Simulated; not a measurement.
## Zr2Nb in the C11b ordering: lattice stability ahead of a resistivity run

The plan: relax Zr2Nb in the C11b ordering, check its phonons, and, if the lattice is stable, compute its Eliashberg function and ρ(T).

Main program and level: unnamed code; DFT PBE, scalar-relativistic, plane waves, PAW.

The structure was built from a prototype and need not be the compound's stable phase.

### Step 1. The starting structure

Symmetry: I4/mmm, No. 139, tetragonal system. Conventional cell: a = 3.503 Å, b = 3.503 Å, c = 10.508 Å, α = 90.00°, β = 90.00°, γ = 90.00°. Nearest to Nb lie 8 Zr at 3.03 Å. Zr has 4 Nb at 3.03 Å and 4 Zr at 3.03 Å nearest. Farther neighbours are not listed.

### Step 2. Rough relaxation

The start is far from rest, so a relaxation with loose thresholds does the first part.

input.yaml reads:

```yaml
crystal:
  lattice:
    - [3.50264, 0.0, 0.0]
    - [0.0, 3.50264, 0.0]
    - [1.75132, 1.75132, 5.25395]
  atoms:
    - { symbol: Nb, position: [0.0, 0.0, 0.0] }
    - { symbol: Zr, position: [0.66666667, 0.66666667, 0.66666667] }
    - { symbol: Zr, position: [0.33333333, 0.33333333, 0.33333333] }
kpoints:
  mp_grid: { grid: [6, 6, 6] }
hamiltonian:
  xc: pbe
scf:
  occupations: { method: gaussian, width: 0.1 }
output:
  forces: true
  stress: true
  eigenvalues: true
relax:
  adjacent_minimum: "off"
  f_tol: 0.05
  max_steps: 80
  cell: { stress_tol: 0.5 }
```

Command:

```console
dft run input.yaml --threads 4 --pin off --max-ram 8192MiB --backend cpu --events-out ev --progress --plain --runs-dir out
```

Numbers of over 12 decimals in the logs are rounded to 6 here.

Output:

```text
The last accepted step is kept in <dir> (removed where the run ends without a failure and the disk answers)
Engine: dft, aarch64-unknown-linux-gnu
Pseudopotentials: kind: paw
Pseudopotential: Nb, paw, valence charge 13, recommended cutoff 420 eV (normal), Nb.paw
Pseudopotential: Zr, paw, valence charge 12, recommended cutoff 420 eV (normal), Zr.paw
Functional definition: PBE
  parameter kappa = 0.804
  parameter beta = 0.066725
  exchange = pbe_x(kappa = kappa, mu = beta*pi^2/3)
  correlation = pbe_c(beta = beta)
Crystal: 3 atoms, lattice volume = 64.458 Å³
Basis set: ecut = 420 eV, 1265 PW (Γ), exchange–correlation on 48×48×80 points (8 copies of the dense FFT grid, shifted against one another)
Bands: 23, of which v1, the nominal top of the filled ones, is band 19 counted from 1 (18 counted from 0)
Symmetry: 16 space group operations
Space group: I4/mmm (ITA 139), of the structure as read, at distance tolerance 4.0e-5 Å
k-points: 30 of 216
Non-local potential: Nb, projectors of the file, l = 0: 3, l = 1: 2, l = 2: 2, l = 3: 1
Non-local potential: Zr, projectors of the file, l = 0: 3, l = 1: 2, l = 2: 2, l = 3: 2
PAW form: soft (Blöchl's): semilocal exchange-correlation on the pseudo side does not see the compensation charge
PAW one-centre angular grid: Nb, 590 points (default); XC on 64 Gauss nodes
PAW one-centre angular grid: Zr, 590 points (default); XC on 64 Gauss nodes
Initial density: superposition of atomic densities (neutral atoms: chi_scale 0, normalization atom), corrected by the library's trained network
Initial wavefunctions: pseudopotential atomic-orbital guess
Functional: x = pbe(κ = 0.804, μ = 0.219515), c = pbe(β = 0.066725)
SCF iter   1: F=—  HF=-12919.540218 eV  |F-HF|=—  |Δ(HF+E_count)|=         —  Δρ=2.84e-3  dr2=6.23e-3  ethr=1.77e-3  ⟨swp⟩=4.1  Hψ=2502  notcnv=0
preconditioner: auto → Kerker (q_TF=auto, 2.487 Å⁻¹)  [metal: Δε(μ)=0.020 eV  Ē_g=3.008 eV  σ=0.100 eV  W_gap=0.11  n_scr=12 (ndim 8)  ℏωp=16.7 eV  f_vac=0.000  D(μ)=6.49/eV (n_scr^D=78)]
SCF iter   2: F=—  HF=-12919.540782 eV  |F-HF|=—  |Δ(HF+E_count)|=   5.63e-4  Δρ=1.61e-3  dr2=2.08e-3  ethr=1.68e-5  ⟨swp⟩=2.0  Hψ=1111  notcnv=0
SCF iter   3: F=—  HF=-12919.540534 eV  |F-HF|=—  |Δ(HF+E_count)|=   2.48e-4  Δρ=1.82e-4  dr2=1.92e-5  ethr=5.61e-6  ⟨swp⟩=2.2  Hψ=1065  notcnv=0
SCF iter   4: F=—  HF=-12919.540521 eV  |F-HF|=—  |Δ(HF+E_count)|=   1.31e-5  Δρ=4.00e-5  dr2=7.70e-7  ethr=5.19e-8  ⟨swp⟩=2.0  Hψ=1164  notcnv=0
iter 5 did not close the SCF: its close was put off for the readings that it lacked (scf_convergence_deferred on its scf_iter line)
SCF iter   5: F=-12919.540521 eV  HF=-12919.540521 eV  |F-HF|=1.12e-8  |Δ(HF+E_count)|=   1.29e-7  Δρ=9.06e-6  dr2=3.26e-8  ethr=2.08e-9  ⟨swp⟩=2.6  Hψ=1131  notcnv=0
SCF iter   6: F=-12919.540521 eV  HF=-12919.540521 eV  |F-HF|=2.76e-10  |Δ(HF+E_count)|=   1.50e-8  Δρ=1.26e-6  dr2=1.11e-9  ethr=8.81e-11  ⟨swp⟩=2.6  Hψ=2216  notcnv=0
SCF 1 converged in 6 iterations: F = -12919.540521 eV  dr2 = 1.11e-9
  greatest PAW one-centre occupation: 0.998 electrons in one spin orbital (limit 2), on the Nb atom at site 0 (counted from 0), in its partial waves of l = 0
relax step   1: F+E_penalty+E_count = -12919.54052108 eV  Δ(F+E_penalty+E_count) = +0.000e0 eV  max|allowed force component| = 1.130e0 eV/Å  Δτ_max = 0.0000 Å  P = -2.398 GPa  Ω = 64.458 Å³  (6 SCF iters, dr2 threshold 1.00e-7 eV, accepted)
Crystal: 3 atoms, lattice volume = 61.979 Å³
Basis set: ecut = 420 eV, 1201 PW (Γ), exchange–correlation on 48×48×80 points (8 copies of the dense FFT grid, shifted against one another)
Initial density: handed on by an earlier stage of this run
Initial wavefunctions: those handed on with the density
SCF iter   1: F=—  HF=-12920.175262 eV  |F-HF|=—  |Δ(HF+E_count)|=         —  Δρ=4.36e-2  dr2=5.13e0  ethr=3.10e-3  ⟨swp⟩=6.6  Hψ=3321  notcnv=0
preconditioner: auto → Kerker (q_TF=auto, 2.504 Å⁻¹)  [metal: Δε(μ)=0.025 eV  Ē_g=3.299 eV  σ=0.100 eV  W_gap=0.14  n_scr=12 (ndim 8)  ℏωp=17.0 eV  f_vac=0.000  D(μ)=6.21/eV (n_scr^D=78)]
SCF iter   2: F=—  HF=-12919.745412 eV  |F-HF|=—  |Δ(HF+E_count)|=   4.30e-1  Δρ=1.86e-2  dr2=1.05e0  ethr=3.10e-3  ⟨swp⟩=2.0  Hψ=1035  notcnv=0  defer=1
SCF iter   3: F=—  HF=-12919.615692 eV  |F-HF|=—  |Δ(HF+E_count)|=   1.30e-1  Δρ=2.36e-3  dr2=8.65e-3  ethr=2.83e-3  ⟨swp⟩=2.0  Hψ=916  notcnv=0  defer=1
SCF iter   4: F=—  HF=-12919.614331 eV  |F-HF|=—  |Δ(HF+E_count)|=   1.36e-3  Δρ=5.94e-4  dr2=2.02e-4  ethr=2.34e-5  ⟨swp⟩=1.9  Hψ=945  notcnv=0  defer=1
SCF iter   5: F=—  HF=-12919.614314 eV  |F-HF|=—  |Δ(HF+E_count)|=   1.71e-5  Δρ=1.27e-4  dr2=1.15e-5  ethr=5.45e-7  ⟨swp⟩=2.3  Hψ=1025  notcnv=0  defer=1
SCF iter   6: F=—  HF=-12919.614312 eV  |F-HF|=—  |Δ(HF+E_count)|=   1.86e-6  Δρ=1.93e-5  dr2=3.59e-7  ethr=3.12e-8  ⟨swp⟩=2.5  Hψ=1102  notcnv=0  defer=1
SCF iter   7: F=-12919.614312 eV  HF=-12919.614312 eV  |F-HF|=1.16e-9  |Δ(HF+E_count)|=   2.41e-8  Δρ=3.41e-6  dr2=6.15e-9  ethr=8.11e-10  ⟨swp⟩=5.5  Hψ=2600  notcnv=0
SCF 2 converged in 7 iterations: F = -12919.614312 eV  dr2 = 6.15e-9
relax step   2: F+E_penalty+E_count = -12919.61431172 eV  Δ(F+E_penalty+E_count) = -7.379e-2 eV  max|allowed force component| = 1.005e0 eV/Å  Δτ_max = 0.1950 Å  P = +4.705 GPa  Ω = 61.979 Å³  energy of the carried Pulay correction = +3.251e-4 eV  (7 SCF iters, dr2 threshold 3.00e-7 eV, accepted)
Crystal: 3 atoms, lattice volume = 64.242 Å³
Basis set: ecut = 420 eV, 1257 PW (Γ), exchange–correlation on 48×48×80 points (8 copies of the dense FFT grid, shifted against one another)
iter 1 solved again at ethr=2.59e-3 eV; its pass at ethr=3.10e-3 eV (dr2=9.58e-1 eV) is discarded
SCF iter   1: F=—  HF=-12919.798211 eV  |F-HF|=—  |Δ(HF+E_count)|=         —  Δρ=1.77e-2  dr2=9.43e-1  ethr=2.59e-3  ⟨swp⟩=1.0  Hψ=3862  notcnv=0
preconditioner: auto → Kerker (q_TF=auto, 2.489 Å⁻¹)  [metal: Δε(μ)=0.030 eV  Ē_g=3.041 eV  σ=0.100 eV  W_gap=0.17  n_scr=12 (ndim 8)  ℏωp=16.7 eV  f_vac=0.000  D(μ)=6.01/eV (n_scr^D=78)]
SCF iter   2: F=—  HF=-12919.711810 eV  |F-HF|=—  |Δ(HF+E_count)|=   8.64e-2  Δρ=6.63e-3  dr2=5.84e-2  ethr=2.55e-3  ⟨swp⟩=2.0  Hψ=942  notcnv=0
SCF iter   3: F=—  HF=-12919.702040 eV  |F-HF|=—  |Δ(HF+E_count)|=   9.77e-3  Δρ=3.58e-3  dr2=2.05e-2  ethr=1.58e-4  ⟨swp⟩=1.3  Hψ=715  notcnv=0
SCF iter   4: F=—  HF=-12919.696854 eV  |F-HF|=—  |Δ(HF+E_count)|=   5.19e-3  Δρ=5.92e-4  dr2=6.04e-4  ethr=5.54e-5  ⟨swp⟩=2.0  Hψ=876  notcnv=0
SCF iter   5: F=—  HF=-12919.696720 eV  |F-HF|=—  |Δ(HF+E_count)|=   1.34e-4  Δρ=1.02e-4  dr2=1.07e-5  ethr=1.63e-6  ⟨swp⟩=2.0  Hψ=881  notcnv=0
SCF iter   6: F=—  HF=-12919.696718 eV  |F-HF|=—  |Δ(HF+E_count)|=   2.61e-6  Δρ=1.42e-5  dr2=1.20e-7  ethr=8.11e-10  ⟨swp⟩=4.7  Hψ=3634  notcnv=0
SCF iter   7: F=-12919.696718 eV  HF=-12919.696718 eV  |F-HF|=2.00e-10  |Δ(HF+E_count)|=  3.42e-10  Δρ=1.87e-6  dr2=1.65e-9  ethr=3.24e-10  ⟨swp⟩=2.0  Hψ=2087  notcnv=0
the search or the solves at the SCF's close seem to have found levels that the self-consistency loop had missed (the run counts 2). By its estimate they hold under 1e-12 electrons; where the run keeps them, the occupations were computed again with them
SCF 3 converged in 7 iterations: F = -12919.696718 eV  dr2 = 1.65e-9
relax step   3: F+E_penalty+E_count = -12919.69671756 eV  Δ(F+E_penalty+E_count) = -8.241e-2 eV  max|allowed force component| = 2.112e-1 eV/Å  Δτ_max = 0.0842 Å  P = -1.104 GPa  Ω = 64.242 Å³  energy of the carried Pulay correction = +2.783e-5 eV  (7 SCF iters, dr2 threshold 3.00e-7 eV, accepted)
[...]
relax step   4: F+E_penalty+E_count = -12919.70337405 eV  Δ(F+E_penalty+E_count) = -6.656e-3 eV  max|allowed force component| = 1.211e-1 eV/Å  Δτ_max = 0.0035 Å  P = -0.037 GPa  Ω = 63.585 Å³  energy of the carried Pulay correction = +1.130e-4 eV  (6 SCF iters, dr2 threshold 3.00e-7 eV, accepted)
[...]
relax step   5: F+E_penalty+E_count = -12919.70441195 eV  Δ(F+E_penalty+E_count) = -1.038e-3 eV  max|allowed force component| = 1.518e-2 eV/Å  Δτ_max = 0.0118 Å  P = -0.281 GPa  Ω = 63.820 Å³  energy of the carried Pulay correction = +8.244e-5 eV  (6 SCF iters, dr2 threshold 3.00e-7 eV, accepted)
Initial wavefunctions: pseudopotential atomic-orbital guess (no wavefunctions were taken with the density)
iter 1 solved again at ethr=1.63e-8 eV; its pass at ethr=3.10e-3 eV (dr2=6.01e-6 eV) is discarded
SCF iter   1: F=—  HF=-12919.704331 eV  |F-HF|=—  |Δ(HF+E_count)|=         —  Δρ=3.33e-5  dr2=7.03e-8  ethr=1.63e-8  ⟨swp⟩=3.2  Hψ=4672  notcnv=0
preconditioner: auto → Kerker (q_TF=auto, 2.491 Å⁻¹)  [metal: Δε(μ)=0.038 eV  Ē_g=3.080 eV  σ=0.100 eV  W_gap=0.21  n_scr=12 (ndim 8)  ℏωp=16.8 eV  f_vac=0.000  D(μ)=5.22/eV (n_scr^D=62)]
SCF iter   2: F=—  HF=-12919.704330 eV  |F-HF|=—  |Δ(HF+E_count)|=   1.28e-6  Δρ=1.72e-5  dr2=1.87e-8  ethr=1.90e-10  ⟨swp⟩=2.4  Hψ=1085  notcnv=0
iter 3 did not close the SCF: its close was put off for the readings that it lacked (scf_convergence_deferred on its scf_iter line)
SCF iter   3: F=-12919.704330 eV  HF=-12919.704330 eV  |F-HF|=1.11e-10  |Δ(HF+E_count)|=   1.22e-7  Δρ=9.42e-7  dr2=3.80e-10  ethr=5.05e-11  ⟨swp⟩=2.0  Hψ=1194  notcnv=0
iter 4 did not close the SCF: its close was put off for the readings that it lacked (scf_convergence_deferred on its scf_iter line)
SCF iter   4: F=-12919.704330 eV  HF=-12919.704330 eV  |F-HF|=1.09e-11  |Δ(HF+E_count)|=  1.29e-10  Δρ=2.83e-7  dr2=2.92e-11  ethr=1.03e-12  ⟨swp⟩=2.1  Hψ=815  notcnv=0
iter 5 did not close the SCF: its close was put off for the readings that it lacked (scf_convergence_deferred on its scf_iter line)
SCF iter   5: F=-12919.704330 eV  HF=-12919.704330 eV  |F-HF|=3.64e-12  |Δ(HF+E_count)|=  1.82e-12  Δρ=3.47e-8  dr2=8.66e-13  ethr=1.00e-12  ⟨swp⟩=1.0  Hψ=690  notcnv=0
iter 6 did not close the SCF: its close was put off for the readings that it lacked (scf_convergence_deferred on its scf_iter line)
SCF iter   6: F=-12919.704330 eV  HF=-12919.704330 eV  |F-HF|=3.64e-12  |Δ(HF+E_count)|=  5.46e-12  Δρ=7.58e-9  dr2=5.19e-14  ethr=1.00e-12  ⟨swp⟩=1.0  Hψ=690  notcnv=0
SCF iter   7: F=-12919.704330 eV  HF=-12919.704330 eV  |F-HF|=1.82e-12  |Δ(HF+E_count)|=  5.46e-12  Δρ=1.04e-9  dr2=1.09e-15  ethr=1.00e-12  ⟨swp⟩=1.0  Hψ=1500  notcnv=0
SCF 6 converged in 7 iterations: F = -12919.704330 eV  dr2 = 1.09e-15
relax step   6: F+E_penalty+E_count = -12919.70432983 eV  Δ(F+E_penalty+E_count) = +8.212e-5 eV  max|allowed force component| = 1.518e-2 eV/Å  Δτ_max = 0.0000 Å  P = -0.280 GPa  Ω = 63.820 Å³  stress off target by 3.52e-1 GPa  SCF on the basis re-selected at this cell (its energy is not comparable with the rows above)  (7 SCF iters)
basis re-selected at this cell: Δ(F+E_penalty+E_count) = +8.212e-5 eV, ΔP = +0.000 GPa vs the last step (what re-selecting the basis moved, of the pressure what is left beyond the Pulay correction that the steps carried, after the strain that the cell walked since its last selection, with what the two solves' SCF thresholds leave and, on support functions, any second-order correction that the steps lacked; it is no m [...]
SCF converged after 7 iterations
Free energy (F): -12919.704330 eV
Harris-Foulkes:  -12919.704330 eV  (|F-HF|=1.82e-12)
Internal energy: -12919.678254 eV  (E = F + TS)
E sigma→0 (E₀):  -12919.691292 eV
Entropy (-TS):   -0.026076 eV (-8.692 meV/atom)
Fermi energy:    15.061957 eV
--- Per-component energies (eV) ---
  E_band       = -262.079405
  E_kinetic    = 1061.732438
  E_local      = -1998.493997  (includes V_loc(G=0)·N_el)
  E_nonlocal   = 282.304771
  E_hartree    = 628.144349
  E_xc         = -498.695825
  E_vxc        = -594.644691  (∫ρ·V_xc dr)
  E_paw        = -8982.085540  (= ΣΔE_a)
  E_vpaw       = -269.266681  (= ΣTr[D̂ρ^β])
  E_aug_tail   = 0.000056  (compensation charges beyond the density's cutoff)
  E_ewald      = -3412.584506
  E_smearing   = -0.026076  (= −TS)
  E_closure    = 0.000000  (closes the sum)
  Σ components = -12919.704330   (vs F -12919.704330, Δ=0.00e0)
--- Forces (eV/Å), atoms counted from 1 ---
  atom   1  Nb     0.00000000     0.00000000    -0.00000000
  atom   2  Zr     0.00000000     0.00000000    -0.01518484
  atom   3  Zr    -0.00000000     0.00000000     0.01518484
  max |Σ_I F_I| component: 1.73e-18 eV/Å
--- Stress (GPa, compression-positive) ---
       -0.352256      -0.000000      -0.000000
       -0.000000      -0.352256       0.000000
       -0.000000       0.000000      -0.136228
  P = ⅓ Tr σ = -0.2802 GPa (-2.802 kbar)
--- Band table (eV; the first three rows and the last of 30) ---
  k-point 0: bands = [... 15 lower, 13.3321, 13.7514, 15.5030, 15.9482, 15.9482, 17.2746, 17.2746, 17.4418]
  k-point 1: bands = [... 15 lower, 13.1773, 14.2604, 15.5805, 15.8907, 15.8907, 16.5631, 16.5631, 18.2511]
  k-point 2: bands = [... 15 lower, 12.4714, 15.2283, 15.7724, 15.7778, 15.7778, 16.0946, 16.0946, 17.5547]
  k-point 29: bands = [... 15 lower, 14.2574, 14.2790, 14.3898, 14.4658, 15.7517, 16.4522, 17.9674, 18.3249]
--- Relaxed structure (5 steps of the walk, 5 accepted, 1 SCFs on fresh bases) ---
  F+E_penalty+E_count = -12919.70432983 eV   max|allowed force component| = 1.518e-2 eV/Å   (the final SCF, on the basis selected at the relaxed cell)
  cell:  # Å, volume = 63.8201 Å³
    - [3.526124, 0, 0.0]
    - [0, 3.526124, 0.0]
    - [1.763062, 1.763062, 5.132896]
  atoms:
    - { symbol: Nb, position: [4.402334690348675e-19, 4.402334690348676e-19, -8.804669380697353e-19] }
    - { symbol: Zr, position: [0.654660, 0.654660, 0.690680] }
    - { symbol: Zr, position: [0.345340, 0.345340, 0.309320] }
```

It took 4.3 s on 4 threads of Arm Neoverse V2, shared host; peak memory 0.4 GiB.

Relaxation path:

```tsv
step	energy less that of the first step (eV)	largest force component (eV/Å)	pressure (GPa)	volume (Å³)
1	0.0000	1.1298	-2.40	64.46
2	-0.0738	1.0046	4.70	61.98
3	-0.1562	0.2112	-1.10	64.24
4	-0.1629	0.1211	-0.04	63.59
5	-0.1639	0.0152	-0.28	63.82
6*	-0.1638	0.0152	-0.28	63.82
```

Relaxation steps marked * repeat the geometry before them on a plane-wave basis chosen anew for their cell, so energy and pressure can jump there.

Forces are held to the 16 operations that the run works with; a distortion that breaks them can't arise in this run.

```tsv
conventional cell, symmetrised	before	after	change
a (Å)	3.503	3.526	+0.7 %
b (Å)	3.503	3.526	+0.7 %
c (Å)	10.508	10.266	-2.3 %
volume (Å³/atom)	21.49	21.27	-1.0 %
```

The atoms that moved most (Å, as changes of fractional coordinates times the final cell):

```tsv
atom	dx	dy	dz	length
Zr2	0.000	0.000	0.123	0.123
Zr3	0.000	0.000	-0.123	0.123
```

The relaxed structure:

```xyz
3
Lattice="3.5261 0.0000 0.0000 0.0000 3.5261 0.0000 1.7631 1.7631 5.1329" Properties=species:S:1:pos:R:3 pbc="T T T"
Nb    0.0000    0.0000    0.0000
Zr    3.5261    3.5261    3.5452
Zr    1.7631    1.7631    1.5877
```

Numbers from this step:

```
pressure          : -0.2802 GPa
volume per atom   : 21.27 Å³
metallic on mesh  : yes
gap on the k-mesh : 0 eV
```

The largest force is now 0.015 eV/Å and the largest stress component 0.35 GPa.

[end of part 1 of 3]

[Logs are printed without paths, hosts, clocks, repeated set-up lines and the standing remarks that a program may print on its own settings, such as how far it seeks lower states.]

[Hosts, paths, dates, database ids (printed as entryN), source tags and the programs' standing remarks are cut or masked in the printed files.]
